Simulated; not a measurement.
# Tunnelling decay and corrugation (ordered overlayer): Pt(111)-c(4x2)-Na, top site; Pd(111)-(√3×√3)R30°-F, hcp site; and others

A simple barrier model says that the current falls as exp(−2κz) with κ = 0.512 √φ (Å⁻¹, φ in eV). How well does that hold over real surfaces, and how fast does atomic contrast fade as the tip draws back?

How it was computed: unnamed code, plane waves with PAW datasets (the program's set soft_2), functional as listed; relaxed slabs, Tersoff-Hamann images of the filled states within the window listed under the Fermi level. κ is fitted to the planar mean between 3 and 5 Å over the top atom; the model's barrier is the work function plus half the window. A setpoint is the mean density at the height named.

What came out:

| surface | functional | work function (eV) | window (eV) | κ, model (Å⁻¹) | κ, fitted (Å⁻¹) | near setpoint (Å): corrugation (Å) | far setpoint (Å): corrugation (Å) |
| --- | --- | --- | --- | --- | --- | --- | --- |
| Pt(111)-c(4x2)-Na, top site | r2SCAN | 1.58 | 0.50 | 0.69 | 0.69 | 3: 0.557 | 4.5: 0.269 |
| Nb(100)-p(2x2)-H, hollow site | PBEsol | 3.63 | 0.50 | 1.01 | 1.00 | 2.5: 0.341 | 4: 0.115 |
| W(100)-c(2x2)-S, hollow site | PBEsol | 3.92 | 0.50 | 1.05 | 1.28 | 3: 0.626 | 4.5: 0.322 |
| Fe(100)-(3x1)-N, hollow site | PBE-D3(BJ) | 4.07 | 0.30 | 1.05 | 1.06 | 3: 0.246 | 4.5: 0.117 |
| Ru(0001)-(2x1)-Br, hcp site | PBE | 4.28 | 0.30 | 1.08 | 1.22 | 3: 0.847 | 4.5: 0.405 |
| Mo(100)-p(2x2)-Pb, hollow site | PBE | 4.31 | 0.20 | 1.08 | 1.16 | 3: 1.082 | 4.5: 0.719 |
| Ag(100)-p(2x2)-C, hollow site | PBE-D3(BJ) | 4.82 | 0.50 | 1.15 | 1.18 | 3: 0.443 | 4.5: 0.193 |
| Pd(100)-p(2x2)-P, hollow site | r2SCAN | 5.23 | 0.40 | 1.19 | 1.34 | 2.5: 1.050 | 4: 0.709 |
| Pt(110)-(1x3)-Br, hollow site | PBE | 5.59 | 0.50 | 1.24 | 1.38 | 3: 1.863 | 5: 1.389 |
| Pd(111)-(√3×√3)R30°-F, hcp site | LDA | 6.78 | 0.30 | 1.35 | 1.48 | 3: 0.872 | 4.5: 0.508 |

**Answer.** The fitted κ is 0.99 to 1.22 times the model's, and larger in 8 of 10. Momentum along the surface adds to κ² and raises it, while a barrier that has not reached its full height this near the surface lowers it. Worked for Pt(111)-c(4x2)-Na, top site: 0.512 × √(1.58 + 0.25) = 0.69 Å⁻¹; with the fitted 0.69 Å⁻¹ the current falls by exp(2 × 0.69) = 4.0 per Å. Where it is still over 0.005 Å at the far setpoint (10 rows), the corrugation falls by a factor of 1.2 to 2.1 per Å.

**Limits.** The model has an s-wave tip and no forces between tip and sample. Semilocal potentials reach the vacuum level too fast, without an image tail. The surfaces are built from prototypes and need not be the stable ones; functionals, windows and heights differ between rows (the narrowest window from 0.2 eV on is taken, and runs with charge in the vacuum are left out), and rows with Cr, Mn, Fe, Co, Ni or Gd rest on one magnetic start or none. The table is a selection: not every member that was run is listed.

Wall times in the study that this comes from, which may hold more runs than are used here, on shared hosts:

| run | level | formula | atoms | k-mesh | cutoff | hardware | runs | wall time |
| --- | --- | --- | --- | --- | --- | --- | --- | --- |
| relaxation of atoms | r2SCAN | NaPt16; PPd16 | 17 | 5×5×1 to 5×6×1 | 500 eV | 4 threads of Arm Neoverse V1 | 2 | 8.8 to 31 min each |
| SCF and DOS | r2SCAN | NaPt16; PPd16 | 17 | 12×12×1 | 500 eV | 4 threads of Arm Neoverse V1 | 2 | 10 to 17 min each |
| SCF | LDA | NaPt16; Ru8Br; PPd16 | 9 to 17 | 12×12×1 to 12×24×1 | 420 eV | 4 threads of Arm Neoverse V1 | 3 | 1.9 to 5.9 min each |
| SCF | PBE | NaPt16; PPd16 | 17 | 12×12×1 | 420 eV | 4 threads of Arm Neoverse V1 | 2 | 3.8 to 6.1 min each |
| relaxation of atoms | PBEsol | Nb20H | 21 | 4×4×1 | 420 eV | 4 threads of Intel Xeon 6975P-C (Granite Rapids) | 1 | 68 s |
| SCF and DOS | PBEsol | Nb20H | 21 | 10×10×1 | 600 eV | 4 threads of Intel Xeon 6975P-C (Granite Rapids) | 1 | 4.5 min |
| relaxation of atoms | PBEsol | W10S | 11 | 6×6×1 | 420 eV | 4 threads of AMD EPYC 9R45 (Zen 5) | 1 | 16 s |
| SCF and DOS | PBEsol | W10S | 11 | 14×14×1 | 420 eV | 4 threads of AMD EPYC 9R45 (Zen 5) | 1 | 22 s |
| relaxation of atoms | PBE-D3(BJ), spin-polarised | Fe15N | 16 | 4×10×1 | 420 eV | 8 threads of Arm Neoverse V2 | 1 | 24 min |
| SCF and DOS | PBE-D3(BJ), spin-polarised | Fe15N | 16 | 8×20×1 | 420 eV | 8 threads of Arm Neoverse V2 | 1 | 12 min |
| SCF | LDA, spin-polarised | Fe15N | 16 | 8×20×1 | 420 eV | 8 threads of Arm Neoverse V2 | 1 | 13 min |
| SCF | r2SCAN, spin-polarised | Fe15N | 16 | 8×20×1 | 500 eV | 8 threads of Arm Neoverse V2 | 1 | 28 min |
| relaxation of atoms | PBE | Ru8Br; Mo20Pb | 9 to 21 | 5×5×1 to 6×12×1 | 420 eV | 4 threads of Arm Neoverse V1 | 2 | 1.8 to 5.4 min each |
| SCF and DOS | PBE | Ru8Br; Mo20Pb | 9 to 21 | 10×10×1 to 12×24×1 | 420 eV | 4 threads of Arm Neoverse V1 | 2 | 2.5 to 9.2 min each |
| SCF | RPBE | Ru8Br; Mo20Pb | 9 to 21 | 10×10×1 to 12×24×1 | 420 eV | 4 threads of Arm Neoverse V1 | 2 | 1.9 to 4.3 min each |
| SCF | r2SCAN | Mo20Pb | 21 | 10×10×1 | 500 eV | 4 threads of Arm Neoverse V1 | 1 | 7.4 min |
| relaxation of atoms | PBE-D3(BJ) | Ag16C | 17 | 5×5×1 | 420 eV | 4 threads of Intel Xeon Platinum 8488C (Sapphire Rapids) | 1 | 91 s |
| SCF and DOS | PBE-D3(BJ) | Ag16C | 17 | 10×10×1 | 420 eV | 4 threads of Intel Xeon Platinum 8488C (Sapphire Rapids) | 1 | 93 s |
| relaxation of atoms | PBE | Pt15Br | 16 | 3×10×1 | 420 eV | 8 threads of Arm Neoverse N1 | 1 | 7.5 min |
| SCF and DOS | PBE | Pt15Br | 16 | 6×22×1 | 420 eV | 8 threads of Arm Neoverse N1 | 1 | 5.4 min |
| relaxation of atoms | LDA | Pd12F | 13 | 7×7×1 | 420 eV | 4 threads of Arm Neoverse V2 | 1 | 77 s |
| SCF and DOS | LDA | Pd12F | 13 | 18×18×1 | 600 eV | 4 threads of Arm Neoverse V2 | 1 | 3.6 min |
| SCF | PBE | Pd12F | 13 | 18×18×1 | 600 eV | 4 threads of Arm Neoverse V2 | 1 | 3.3 min |
| SCF | RPBE | Pd12F | 13 | 18×18×1 | 600 eV | 4 threads of Arm Neoverse V2 | 1 | 3.3 min |
